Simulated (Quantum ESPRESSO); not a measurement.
## SiC: zinc blende against rock salt under pressure

Which form of SiC has the lower enthalpy, and does pressure change the order? Both are relaxed at the same set pressures.

Calculated with Quantum ESPRESSO 7.5, PBEsol, GBRV 1.5 ultrasoft potentials, cutoff 680 eV, Fermi–Dirac smearing 0.02 eV, k-mesh 11×11×11, no spin polarisation, no spin-orbit coupling.

The rock salt cell takes smearing 0.05 eV and a 18×18×18 mesh.

Near zero pressure the zinc blende cell (F-43m, 2 atoms) is a = 3.0808 Å, b = 3.0808 Å, c = 3.0808 Å, α = 60.00°, β = 60.00°, γ = 60.00°; the rock salt cell (Fm-3m, 2 atoms) is a = 2.8529 Å, b = 2.8529 Å, c = 2.8529 Å, α = 60.00°, β = 60.00°, γ = 60.00°.

| P (GPa) | V, zinc blende (Å³) | V, rock salt (Å³) | ΔE (meV) | ΔH = ΔE + PΔV (meV) |
| --- | --- | --- | --- | --- |
| −4 | 21.067 | 16.682 | 1307.3 | 1416.7 |
| 0 | 20.676 | 16.418 | 1308.9 | 1308.9 |
| 5 | 20.233 | 16.112 | 1306.8 | 1178.2 |
| 15 | 19.469 | 15.575 | 1292.7 | 928.2 |
| 20 | 19.131 | 15.347 | 1280.7 | 808.4 |
| 30 | 18.529 | 14.930 | 1252.2 | 578.1 |

Values are for a formula unit, differences are rock salt less zinc blende, and 1 GPa Å³ = 6.2415 meV. **Question.** Give ΔH at 10 GPa, a row left out above, and the pressure at which the two forms cross, if they do.

Least squares with ΔH = h0 + h1 P + h2 P² gives h0 = 1309.3 meV, h1 = −26.46 meV/GPa and h2 = 0.070 meV/GPa². Since dH/dP = V, the slope should equal ΔV: −4.257 Å³ × 6.2415 = −26.57 meV/GPa at 0 GPa. At 10 GPa the fit gives 1051.6 meV. The run itself gives 1051.4 meV, so the estimate misses by 0.2 meV; the fitted rows themselves lie up to 0.5 meV off the law.

ΔH keeps its sign from -4 to 30 GPa, so the zinc blende form stays lower over the range; the rock salt form is denser and gains with pressure. This compares two forms alone, at zero temperature, without vibrations or barriers; other forms may lie lower.

Measured cost of this study's runs, whether or not they are used above (Quantum ESPRESSO's pw.x, PBEsol, SiC, 2 atoms, cutoff 680.3 eV), on shared hosts:

| run | k-mesh | hardware | runs | wall time |
| --- | --- | --- | --- | --- |
| cell relaxation | 11×11×11 | 4 MPI ranks of Arm Neoverse V1 | 1 | 6.5 s |
| cell relaxation, bands at fixed density and linear response | 11×11×11 | 4 MPI ranks of Arm Neoverse V1 | 7 | 22 to 27 s each |
| cell relaxation | 18×18×18 | 4 MPI ranks of Intel Xeon Platinum 8375C at 2.90GHz (Ice Lake) | 8 | 7.6 to 17 s each |
